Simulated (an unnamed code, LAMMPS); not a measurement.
# A ladder of settings on glassy 32SiO2-46B2O3-11MgO-11CaO (mol %) (137 atoms), part 2 of 3

Aim: see how far forces, energy, pressure and gap of glassy 32SiO2-46B2O3-11MgO-11CaO (mol %) (137 atoms) move when the settings change, and what each change costs. A setting counts as converged where the r.m.s. difference of forces stays under 1 % of the r.m.s. force.

unnamed code; Kohn-Sham DFT, PBE, PAW (set soft_2), plane waves.

The cell: 12 Si, 34 B, 4 Mg, 4 Ca and 83 O. The quench rate of 30 K/ps is many orders above laboratory rates. The starting topology of bonds comes from the classical model. Only the Γ point is sampled in the main run, in a cell whose shortest periodic width is 12 Å.

So far. Step 4 (K-mesh 2×2×2): Forces differ from the reference by 2.0 meV/Å r.m.s., 0.18 % of their size, well within a tolerance of 1 %; the energy by -0.29 meV/atom. It took 6 min and 11 cycles; the reference's time can't be set against it, since the two runs asked for unlike analyses.

**5. Cutoff 600 eV**

The basis is enlarged, to see how much basis error the reference still holds. It goes from 420 to 600 eV.

input.yaml

```yaml
crystal:
  lattice:
    - [11.72892, 0.0, 0.0]
    - [0.0, 11.72892, 0.0]
    - [0.0, 0.0, 11.72892]
  atoms:
    [... the 137 atom lines of step 3 ...]
kpoints:
  mp_grid: { grid: [1, 1, 1] }
hamiltonian:
  xc: pbe
scf:
  occupations: { method: fixed }
output:
  forces: true
  stress: true
  populations: true
  dos:
    method: { smearing: { sigma: 0.1 } }
    de: 0.1
    projected: { site_lists: { B: [B], Ca: [Ca], Mg: [Mg], O: [O], Si: [Si] } }
  eigenvalues: true
basis:
  ecutwfc: "600 eV"
```

The run is started by

```
$ dft run input.yaml --threads 4 --pin off --max-ram 8192MiB --backend cpu --events-out ev --progress --plain --runs-dir out
```

The log of the run:

```text
[...]
Crystal: 137 atoms, lattice volume = 1613.519 Å³
Basis set: ecut = 600 eV, 53811 PW (Γ), exchange–correlation on 192×192×192 points (8 copies of the dense FFT grid, shifted against one another)
Bands: 501, of which v1, the nominal top of the filled ones, is band 364 counted from 1 (363 counted from 0)
Symmetry: 1 space group operations
[...]
k-points: 1
[...]
SCF iter   1: F=—  HF=-75113.002879 eV  |F-HF|=—  |Δ(HF+E_count)|=         —  Δρ=4.21e-3  dr2=4.35e-1  ethr=1.77e-3  ⟨swp⟩=6.0  Hψ=1811  notcnv=0  defer=135
[...]
SCF iter  10: F=—  HF=-75112.904434 eV  |F-HF|=—  |Δ(HF+E_count)|=   3.55e-7  Δρ=4.16e-6  dr2=2.24e-7  ethr=1.37e-11  ⟨swp⟩=21.0  Hψ=4181  notcnv=0
SCF iter  11: F=-75112.904434 eV  HF=-75112.904434 eV  |F-HF|=4.71e-9  |Δ(HF+E_count)|=   1.61e-8  Δρ=8.36e-7  dr2=1.18e-8  ethr=1.37e-11  ⟨swp⟩=2.0  Hψ=1525  notcnv=0
SCF 1 converged in 11 iterations: F = -75112.904434 eV  dr2 = 1.18e-8
[...]
SCF converged after 11 iterations
Free energy (F): -75112.904434 eV
[...]
Internal energy: -75112.904434 eV  (E = F + TS)
E sigma→0 (E₀):  -75112.904434 eV
Fermi energy:    4.809020 eV
[...]
Σ components = -75112.904434   (vs F -75112.904434, Δ=0.00e0)
--- Forces (eV/Å), atoms counted from 1 ---
  atom   1  Si    -0.87761781    -1.52925073     0.87363005
  atom   2  Si    -0.28347385    -0.37529421     0.77722640
  atom   3  Si     2.36919173     1.00389432    -2.08368391
  atom   4  Si     0.34121369     1.15180863     1.10376055
[...]
atom 137  O      0.02842803    -0.65762086    -0.04579504
  max |Σ_I F_I| component: 3.07e-5 eV/Å
--- Stress (GPa, compression-positive) ---
       -5.571862       1.393410      -0.515826
        1.393412      -2.255245      -0.014335
       -0.515819      -0.014332      -1.953366
  P = ⅓ Tr σ = -3.2602 GPa (-32.602 kbar)
--- Band table (eV) ---
[...]
--- Löwdin populations: 137 sites ---
  site symbol       q [e]
     0     Si      2.2509
     1     Si      2.2126
     2     Si      2.2488
[...]
136      O      6.7645
  spilling = 0.010426 (of n_electrons = 728.000000)
```

Elapsed: 57 s, on 4 threads of Arm Neoverse V2, shared host; peak memory 3.8 GiB; 3.7 min of CPU time.

Forces differ from the reference by 0.99 meV/Å r.m.s., 0.087 % of their size, well within a tolerance of 1 %; the energy by -4.0 meV/atom. It took 57 s and 11 cycles; the reference's time can't be set against it, since the two runs asked for unlike analyses.

**6. Cutoff 350 eV**

The basis is cut, and this run measures the price in accuracy. It goes from 420 to 350 eV.

input.yaml, as its differences from that of step 5:

```diff
@@ -16,3 +16,3 @@
   stress: true
-  populations: true
+  populations: intrinsic
   dos:
@@ -23,2 +23,2 @@
 basis:
-  ecutwfc: "600 eV"
+  ecutwfc: "350 eV"
```

The log of the run:

```text
Warning: basis.ecutwfc = 350 eV is below the records' recommended 420 eV, and the density's cutoff is lower with it unless basis.ecutrho_ratio is high enough to keep the records' density cutoff: compare with a run at a higher cutoff
[...]
Crystal: 137 atoms, lattice volume = 1613.519 Å³
Basis set: ecut = 350 eV, 23871 PW (Γ), exchange–correlation on 144×144×144 points (8 copies of the dense FFT grid, shifted against one another)
Bands: 501, of which v1, the nominal top of the filled ones, is band 364 counted from 1 (363 counted from 0)
Symmetry: 1 space group operations
[...]
k-points: 1
[...]
SCF iter   1: F=—  HF=-75104.725972 eV  |F-HF|=—  |Δ(HF+E_count)|=         —  Δρ=7.13e-3  dr2=5.50e-1  ethr=1.77e-3  ⟨swp⟩=6.0  Hψ=1811  notcnv=0  defer=135
[...]
SCF iter  10: F=—  HF=-75104.691188 eV  |F-HF|=—  |Δ(HF+E_count)|=   2.54e-7  Δρ=3.20e-6  dr2=1.53e-7  ethr=9.45e-11  ⟨swp⟩=3.0  Hψ=713  notcnv=0  defer=135
SCF iter  11: F=-75104.691188 eV  HF=-75104.691188 eV  |F-HF|=2.11e-9  |Δ(HF+E_count)|=   4.17e-8  Δρ=9.94e-7  dr2=1.71e-8  ethr=1.37e-11  ⟨swp⟩=20.0  Hψ=3903  notcnv=0
SCF 1 converged in 11 iterations: F = -75104.691188 eV  dr2 = 1.71e-8
[...]
SCF converged after 11 iterations
Free energy (F): -75104.691188 eV
[...]
Internal energy: -75104.691188 eV  (E = F + TS)
E sigma→0 (E₀):  -75104.691188 eV
Fermi energy:    4.808489 eV
[...]
Σ components = -75104.691188   (vs F -75104.691188, Δ=0.00e0)
--- Forces (eV/Å), atoms counted from 1 ---
  atom   1  Si    -0.88372795    -1.52929923     0.87257914
  atom   2  Si    -0.28902509    -0.37506858     0.77629759
  atom   3  Si     2.37158280     1.00789856    -2.08689283
  atom   4  Si     0.33812387     1.15293366     1.10793280
[...]
atom 137  O      0.03457529    -0.63977172    -0.05030865
  max |Σ_I F_I| component: 1.76e-4 eV/Å
--- Stress (GPa, compression-positive) ---
       -5.622241       1.392141      -0.509751
        1.392142      -2.304457      -0.013502
       -0.509744      -0.013499      -1.985918
  P = ⅓ Tr σ = -3.3042 GPa (-33.042 kbar)
--- Band table (eV) ---
[...]
--- intrinsic populations: 137 sites ---
  site symbol       q [e]
     0     Si      2.2627
     1     Si      2.2247
     2     Si      2.2577
[...]
136      O      6.8654
  spilling = 0.000000 (of n_electrons = 728.000000)
```

Wall time 28 s (4 threads); peak memory 1.9 GiB.

The program notes that the cutoff lies under the one recommended for these potentials.

Forces differ from the reference by 10 meV/Å r.m.s., 0.88 % of their size, within a tolerance of 1 %; the energy by +56 meV/atom, the pressure by -0.029 GPa and the gap by -0.008 eV.

**7. R2SCAN+rVV10 (500 eV)**

The model changes to r2SCAN+rVV10: the semilocal functional is swapped along with the treatment of dispersion, so the differences belong to both. Besides, the cutoff goes from 420 to 500 eV.

This step: Kohn-Sham DFT, r2SCAN+rVV10, PAW (set soft_2), plane waves (unnamed code).

input.yaml, the sections that differ from step 6:

```yaml
hamiltonian:
  xc: r2scan
  dispersion: rvv10
output:
  forces: true
  stress: true
  populations: intrinsic
  dos:
    method: { smearing: { sigma: 0.08 } }
    de: 0.1
    projected: { site_lists: { B: [B], Ca: [Ca], Mg: [Mg], O: [O], Si: [Si] } }
  eigenvalues: true
# crystal, kpoints, scf: as in step 6
# basis: removed
```

The log of the run:

```text
[...]
Crystal: 137 atoms, lattice volume = 1613.519 Å³
Basis set: ecut = 500 eV, 40843 PW (Γ), exchange–correlation on 384×384×384 points (64 copies of the dense FFT grid, shifted against one another)
Bands: 501, of which v1, the nominal top of the filled ones, is band 364 counted from 1 (363 counted from 0)
Symmetry: 1 space group operations
[...]
k-points: 1
[... 6 lines on functional and potentials left out ...]
rVV10 density: all electrons in the spheres
[...]
SCF iter   1: F=—  HF=-75269.133201 eV  |F-HF|=—  |Δ(HF+E_count)|=         —  Δρ=9.01e-3  dr2=1.43e0  dr2_τ=1.26e1  ethr=1.77e-3  ⟨swp⟩=6.0  Hψ=1810  notcnv=0  defer=135
[...]
SCF iter  10: F=—  HF=-75273.292921 eV  |F-HF|=—  |Δ(HF+E_count)|=   5.63e-7  Δρ=2.89e-6  dr2=1.48e-7  dr2_τ=1.54e-8  ethr=9.51e-11  ⟨swp⟩=3.0  Hψ=717  notcnv=0  defer=135
SCF iter  11: F=-75273.292922 eV  HF=-75273.292922 eV  |F-HF|=1.89e-8  |Δ(HF+E_count)|=   1.30e-7  Δρ=8.59e-7  dr2=1.59e-8  dr2_τ=1.55e-9  ethr=1.37e-11  ⟨swp⟩=21.0  Hψ=3778  notcnv=0
SCF 1 converged in 11 iterations: F = -75273.292922 eV  dr2 = 1.59e-8
[...]
SCF converged after 11 iterations
Free energy (F): -75273.292922 eV
[...]
Internal energy: -75273.292922 eV  (E = F + TS)
E sigma→0 (E₀):  -75273.292922 eV
Fermi energy:    4.437870 eV
[...]
Σ components = -75273.292922   (vs F -75273.292922, Δ=0.00e0)
--- Forces (eV/Å), atoms counted from 1 ---
  atom   1  Si    -0.93635432    -1.63348664     0.87996151
  atom   2  Si    -0.20318309    -0.40921735     0.87202126
  atom   3  Si     2.43592393     1.03668928    -2.08629738
  atom   4  Si     0.44143166     1.16173023     0.99515600
[...]
atom 137  O     -0.26564983    -0.58705832    -0.12740534
  max |Σ_I F_I| component: 1.41e-4 eV/Å
--- Stress (GPa, compression-positive) ---
      -10.781621       1.503790      -0.578036
        1.503795      -7.322800      -0.001654
       -0.578035      -0.001660      -6.947990
  P = ⅓ Tr σ = -8.3508 GPa (-83.508 kbar)
--- Band table (eV) ---
[...]
--- intrinsic populations: 137 sites ---
  site symbol       q [e]
     0     Si      2.2006
     1     Si      2.1653
     2     Si      2.1983
[...]
136      O      6.8952
  spilling = 0.000000 (of n_electrons = 728.000000)
```

Wall time 2.7 min (4 threads); peak memory 5.8 GiB.

Keys that differ from the reference: hamiltonian.dispersion = "rvv10" and hamiltonian.xc = "r2scan".

Forces differ from the reference by 105 meV/Å r.m.s., 9.2 % of their size; the pressure by -5.1 GPa and the gap by +0.44 eV. It took 2.7 min and 11 cycles; the reference's time can't be set against it, since the two runs asked for unlike analyses.

**8. Support functions medium**

The cell is solved in localised support functions. Besides, the program derives a nominal cutoff of 464 eV for this run, against the reference's 420.

This step: Kohn-Sham DFT, PBE, PAW (set soft_2), localised support functions (medium) (unnamed code).

input.yaml, the sections that differ from step 7:

```yaml
hamiltonian:
  xc: pbe
scf:
  occupations: { method: fixed }
  eigensolver: { kind: { support_functions: { accuracy: medium } } }
  max_iter: 150
output:
  forces: true
  stress: true
  populations: true
  dos:
    method: { smearing: { sigma: 0.15 } }
    de: 0.1
    projected: { site_lists: { B: [B], Ca: [Ca], Mg: [Mg], O: [O], Si: [Si] } }
  eigenvalues: true
# crystal, kpoints: as in step 7
```

The log of the run:

```text
Warning: scf.eigensolver.kind.support_functions: disabling space-group detection — the functions' gradient is summed over unrotated k-points, so no spatial operation reduces the k-mesh or symmetrises the density; time reversal is kept, so that k and −k are solved as one point where they differ and the mesh holds both, and exact exchange and, on two spinor components, a DFT+U term hold to it where the run has them: [...]
Warning: basis.ecutwfc = 464 eV, auto-derived: no grid that the accuracy of the support functions lays serves the files at the lower one that their records recommend; a deck with other species or settings can derive another value
settings of this run that can trade accuracy for cost: scf.eigensolver.kind.support_functions [...]
[...]
Crystal: 137 atoms, lattice volume = 1613.519 Å³
Basis set: ecut = 464 eV, 36449 PW (Γ), exchange–correlation on 180×180×180 points (8 copies of the dense FFT grid, shifted against one another)
Bands: 437, of which v1, the nominal top of the filled ones, is band 364 counted from 1 (363 counted from 0)
Symmetry: 1 space group operations
k-points: 1
[...]
SCF iter   1: F=—  HF=-75098.855600 eV  |F-HF|=—  |Δ(HF+E_count)|=         —  Δρ=1.01e-1  dr2=1.68e2  ethr=1.00e-1
[...]
SCF iter  13: F=—  HF=-75113.022579 eV  |F-HF|=—  |Δ(HF+E_count)|=   2.89e-3  Δρ=1.99e-5  dr2=7.44e-6  ethr=3.13e-9  κ⁻¹=2.4e-5(r=7)
SCF iter  14: F=-75113.024773 eV  HF=-75113.024773 eV  |F-HF|=1.00e-8  |Δ(HF+E_count)|=   2.19e-3  Δρ=6.89e-6  dr2=1.34e-6  ethr=1.02e-9
SCF 1 converged in 14 iterations: F = -75113.060039 eV  dr2 = 1.34e-6
[...]
output.dos: on the support functions the solved levels are converged up to 5.246 eV from the Fermi level, so that the curves end at 4.379 eV, below the run's highest bands: a larger scf.n_extra_bands or scf.max_iter (beside forces or a stress its default or more) can extend them
SCF converged after 14 iterations
Stability not checked: this state was not tested for a lower state beside it, because the mixer in use, unlike msr1, does not test its closes by its own steps (another_mixer; see scf.mixing.algorithm and scf.lower_state_search)
Free energy (F): -75113.060039 eV
[...]
Internal energy: -75113.060039 eV  (E = F + TS)
E sigma→0 (E₀):  -75113.060039 eV
Fermi energy:    4.808806 eV
[...]
Σ components = -75113.060039   (vs F -75113.060039, Δ=0.00e0)
--- Forces (eV/Å), atoms counted from 1 ---
  atom   1  Si    -0.87750261    -1.52854175     0.87420972
  atom   2  Si    -0.28273916    -0.37581423     0.77690724
  atom   3  Si     2.36898591     1.00435444    -2.08341071
  atom   4  Si     0.34170732     1.15156787     1.10411309
[...]
atom 137  O      0.02777848    -0.65811747    -0.04631038
  max |Σ_I F_I| component: 2.27e-3 eV/Å
--- Stress (GPa, compression-positive) ---
       -5.572937       1.393721      -0.515437
        1.393724      -2.255111      -0.014268
       -0.515431      -0.014265      -1.952737
  P = ⅓ Tr σ = -3.2603 GPa (-32.603 kbar)
--- Band table (eV) ---
[...]
--- Löwdin populations: 137 sites ---
  site symbol       q [e]
     0     Si      2.2507
     1     Si      2.2124
     2     Si      2.2486
[...]
136      O      6.7647
  spilling = 0.010419 (of n_electrons = 728.000000)
[...]
```

Wall time 3.2 min (4 threads); peak memory 4.6 GiB.

The program notes that the band table was not solved further than the SCF left it and it switched symmetry off.

Keys that differ from the reference: support_functions.accuracy = "medium" and scf.max_iter = 150.

Forces differ from the reference by 1.1 meV/Å r.m.s., 0.098 % of their size, well within a tolerance of 1 %; the energy by -5.2 meV/atom. It took 3.2 min and 14 cycles; the reference's time can't be set against it, since the two runs asked for unlike analyses.

**9. Support functions low**

With localised support functions most steps grow linearly with size, though the diagonalisation grows faster unless the density matrix is cut; this run measures error and cost at this size.

This step: Kohn-Sham DFT, PBE, PAW (set soft_2), localised support functions (low) (unnamed code).

input.yaml, the sections that differ from step 8:

```yaml
scf:
  occupations: { method: fixed }
  eigensolver: { kind: { support_functions: { accuracy: low } } }
  max_iter: 150
output:
  forces: true
  stress: true
  populations: true
  dos:
    method: { smearing: { sigma: 0.08 } }
    de: 0.1
    projected: { site_lists: { B: [B], Ca: [Ca], Mg: [Mg], O: [O], Si: [Si] } }
  eigenvalues: true
# crystal, kpoints, hamiltonian: as in step 8
```

The log of the run:

```text
[...]
Crystal: 137 atoms, lattice volume = 1613.519 Å³
Basis set: ecut = 420 eV, 31463 PW (Γ), exchange–correlation on 180×180×180 points (8 copies of the dense FFT grid, shifted against one another)
Bands: 437, of which v1, the nominal top of the filled ones, is band 364 counted from 1 (363 counted from 0)
Symmetry: 1 space group operations
k-points: 1
[...]
SCF iter   1: F=—  HF=-75098.855571 eV  |F-HF|=—  |Δ(HF+E_count)|=         —  Δρ=1.01e-1  dr2=1.68e2  ethr=1.00e-1
[...]
SCF iter  11: F=—  HF=-75113.011076 eV  |F-HF|=—  |Δ(HF+E_count)|=   5.66e-3  Δρ=6.00e-5  dr2=8.22e-5  ethr=5.90e-8  κ⁻¹=1.0e-5(r=7)
SCF iter  12: F=-75113.019346 eV  HF=-75113.019348 eV  |F-HF|=2.06e-6  |Δ(HF+E_count)|=   8.27e-3  Δρ=2.93e-5  dr2=2.28e-5  ethr=1.13e-8
SCF 1 converged in 12 iterations: F = -75113.059756 eV  dr2 = 2.28e-5
[...]
SCF converged after 12 iterations
[...]
Free energy (F): -75113.059756 eV
[...]
Internal energy: -75113.059756 eV  (E = F + TS)
E sigma→0 (E₀):  -75113.059756 eV
Fermi energy:    4.807984 eV
[...]
Σ components = -75113.059756   (vs F -75113.059756, Δ=0.00e0)
--- Forces (eV/Å), atoms counted from 1 ---
  atom   1  Si    -0.87767703    -1.52825165     0.87311242
  atom   2  Si    -0.28303783    -0.37572805     0.77732511
  atom   3  Si     2.36892288     1.00434288    -2.08331098
  atom   4  Si     0.34174976     1.15240069     1.10367820
[...]
atom 137  O      0.02789098    -0.65767913    -0.04613623
  max |Σ_I F_I| component: 1.91e-3 eV/Å
--- Stress (GPa, compression-positive) ---
       -5.572539       1.394192      -0.515422
        1.394194      -2.253921      -0.014132
       -0.515415      -0.014130      -1.952018
  P = ⅓ Tr σ = -3.2595 GPa (-32.595 kbar)
--- Band table (eV) ---
[...]
--- Löwdin populations: 137 sites ---
  site symbol       q [e]
     0     Si      2.2507
     1     Si      2.2124
     2     Si      2.2486
[...]
136      O      6.7646
  spilling = 0.010419 (of n_electrons = 728.000000)
[...]
```

The job ended after 2.9 min (4 threads; peak memory 4.5 GiB).

Keys that differ from the reference: support_functions.accuracy = "low" and scf.max_iter = 150.

Forces differ from the reference by 1.2 meV/Å r.m.s., 0.10 % of their size, well within a tolerance of 1 %; the energy by -5.2 meV/atom. It took 2.9 min and 12 cycles; the reference's time can't be set against it, since the two runs asked for unlike analyses.

**10. Changed: accuracy = "high" and scf.algorithm = "density_mixing"**

Changed here: accuracy = "high" and scf.algorithm = "density_mixing".

This step: Kohn-Sham DFT, PBE, PAW (set soft_2), plane waves (unnamed code).

input.yaml, the sections that differ from step 9:

```yaml
scf:
  occupations: { method: fixed }
  algorithm: density_mixing
output:
  forces: true
  stress: true
  populations: true
  dos:
    method: { smearing: { sigma: 0.1 } }
    de: 0.1
    projected: { site_lists: { B: [B], Ca: [Ca], Mg: [Mg], O: [O], Si: [Si] } }
  eigenvalues: true
accuracy: high
# crystal, kpoints, hamiltonian: as in step 9
```

The log of the run:

```text
[...]
Crystal: 137 atoms, lattice volume = 1613.519 Å³
Basis set: ecut = 420 eV, 31463 PW (Γ), exchange–correlation on 180×180×180 points (8 copies of the dense FFT grid, shifted against one another)
Bands: 501, of which v1, the nominal top of the filled ones, is band 364 counted from 1 (363 counted from 0)
Symmetry: 1 space group operations
[...]
k-points: 1
[...]
SCF iter   1: F=—  HF=-75112.446090 eV  |F-HF|=—  |Δ(HF+E_count)|=         —  Δρ=4.19e-3  dr2=4.36e-1  ethr=1.77e-3  ⟨swp⟩=6.0  Hψ=1811  notcnv=0  defer=135
[...]
SCF iter  12: F=—  HF=-75112.353867 eV  |F-HF|=—  |Δ(HF+E_count)|=   7.42e-9  Δρ=4.68e-7  dr2=3.57e-9  ethr=1.44e-12  ⟨swp⟩=3.0  Hψ=623  notcnv=0
SCF iter  13: F=-75112.353867 eV  HF=-75112.353867 eV  |F-HF|=3.06e-10  |Δ(HF+E_count)|=  9.17e-10  Δρ=2.15e-7  dr2=7.42e-10  ethr=1.00e-12  ⟨swp⟩=4.0  Hψ=1480  notcnv=0
SCF 1 converged in 13 iterations: F = -75112.353867 eV  dr2 = 7.42e-10
[...]
SCF converged after 13 iterations
Free energy (F): -75112.353867 eV
[...]
Internal energy: -75112.353867 eV  (E = F + TS)
E sigma→0 (E₀):  -75112.353867 eV
Fermi energy:    4.809132 eV
[...]
Σ components = -75112.353867   (vs F -75112.353867, Δ=0.00e0)
--- Forces (eV/Å), atoms counted from 1 ---
  atom   1  Si    -0.87785973    -1.52959203     0.87352590
  atom   2  Si    -0.28301412    -0.37546287     0.77749812
  atom   3  Si     2.36898590     1.00368344    -2.08357136
  atom   4  Si     0.34151749     1.15177918     1.10345831
[...]
atom 137  O      0.02763995    -0.65668147    -0.04595221
  max |Σ_I F_I| component: 1.22e-5 eV/Å
--- Stress (GPa, compression-positive) ---
       -5.586863       1.394173      -0.515337
        1.394174      -2.270782      -0.013357
       -0.515330      -0.013354      -1.967864
  P = ⅓ Tr σ = -3.2752 GPa (-32.752 kbar)
--- Band table (eV) ---
[...]
--- Löwdin populations: 137 sites ---
  site symbol       q [e]
     0     Si      2.2501
     1     Si      2.2119
     2     Si      2.2480
[...]
136      O      6.7652
  spilling = 0.010394 (of n_electrons = 728.000000)
```

Wall time 40 s (4 threads); peak memory 2.6 GiB; 2.6 min of CPU time.

Forces differ from the reference by 0.005 meV/Å r.m.s., 4.0e-4 % of their size, well within a tolerance of 1 %.

(Continued in part 3 of 3.)

[Logs are printed without paths, hosts, clocks, repeated set-up lines and the standing remarks that a program may print on its own settings, such as how far it seeks lower states.]

[Hosts, paths, dates, database ids (printed as entryN), source tags and the programs' standing remarks are cut or masked in the printed files.]
